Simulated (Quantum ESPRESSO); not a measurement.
## Ga1-xAlxAs: energy of mixing

What does it cost to mix the two end members?

Calculated with Quantum ESPRESSO 7.5, PBEsol, GBRV 1.5 ultrasoft potentials, cutoff 680 eV, Fermi–Dirac smearing 0.02 eV, k-mesh 4×4×4, no spin polarisation, no spin-orbit coupling.

The series also meant to hold 0.25 (share of Al on the Ga sites); those runs didn't finish, missed their thresholds or give no value for this table.

Each composition is one ordered cell of the zinc blende structure with 8 sites to fill (x is the share of Al on the Ga sites), chosen so that its near-neighbour pairs are as close to random as the cell allows, with cell and atoms relaxed. The cell at x = 0.125: a = 8.0113 Å, b = 8.0113 Å, c = 8.0113 Å, α = 60.00°, β = 60.00°, γ = 60.00°.

```
    x    formula  space group  mixing energy for each mixed site (meV)
    0       GaAs        F-43m                                      0.0
0.125   AlGa7As8        F-43m                                      3.3
0.375  Al3Ga5As8          R3m                                      6.6
  0.5    AlGaAs2         Ima2                                      7.6
0.625  Al5Ga3As8          R3m                                      6.5
 0.75   Al3GaAs4         Amm2                                      5.4
    1       AlAs        F-43m                                      0.0
```

**Question.** Fit the trend and give the value at x = 0.875, a row left out above.

The law is y = (1 − x) y0 + x y1 − b x(1 − x). With w = x(1 − x) and δ the distance of each inner row from the straight line, b = −Σδw/Σw².

| x | w | δ |
| --- | --- | --- |
| 0.125 | 0.1094 | 3.3 |
| 0.375 | 0.2344 | 6.6 |
| 0.5 | 0.2500 | 7.6 |
| 0.625 | 0.2344 | 6.5 |
| 0.75 | 0.1875 | 5.4 |

Σδw = 6.344 and Σw² = 0.2195, so b = −29 meV. At x = 0.875 the law gives 3.2 meV. The run itself gives 3.2 meV, so the estimate misses by 0.0 meV, a rounding's worth.

The interaction parameter of a regular solution is Ω = −b = 29 meV for each mixed site. It is positive, and Ω/2k_B = 168 K is the top of the miscibility gap in that model, a rough figure that leaves out vibrations, ordering and substrate strain.

One small ordered cell stands for each composition, so a random alloy may differ.

Wall times in the study that this comes from, which may hold more runs than are used here (Quantum ESPRESSO's pw.x, cell relaxation, bands at fixed density and linear response, PBEsol, 16 atoms, k-mesh 4×4×4, cutoff 680.3 eV), on shared hosts:

| formula | hardware | wall time |
| --- | --- | --- |
| GaAs | 8 MPI ranks of Arm Neoverse V1 | 50 min |
| AlGa7As8 | 8 MPI ranks of Arm Neoverse V2 | 42 min |
| Al3Ga5As8 | 8 MPI ranks of Arm Neoverse V1 | 69 min |
| AlGaAs2 | 8 MPI ranks of Arm Neoverse V1 | 82 min |
| Al5Ga3As8 | 8 MPI ranks of Arm Neoverse V1 | 53 min |
| Al3GaAs4 | 8 MPI ranks of Arm Neoverse V1 | 60 min |
| Al7GaAs8 | 8 MPI ranks of Arm Neoverse V2 | 23 min |
| AlAs | 8 MPI ranks of Arm Neoverse V1 | 18 min |

[Logs are printed without paths, hosts, clocks, repeated set-up lines and the standing remarks that a program may print on its own settings, such as how far it seeks lower states.]
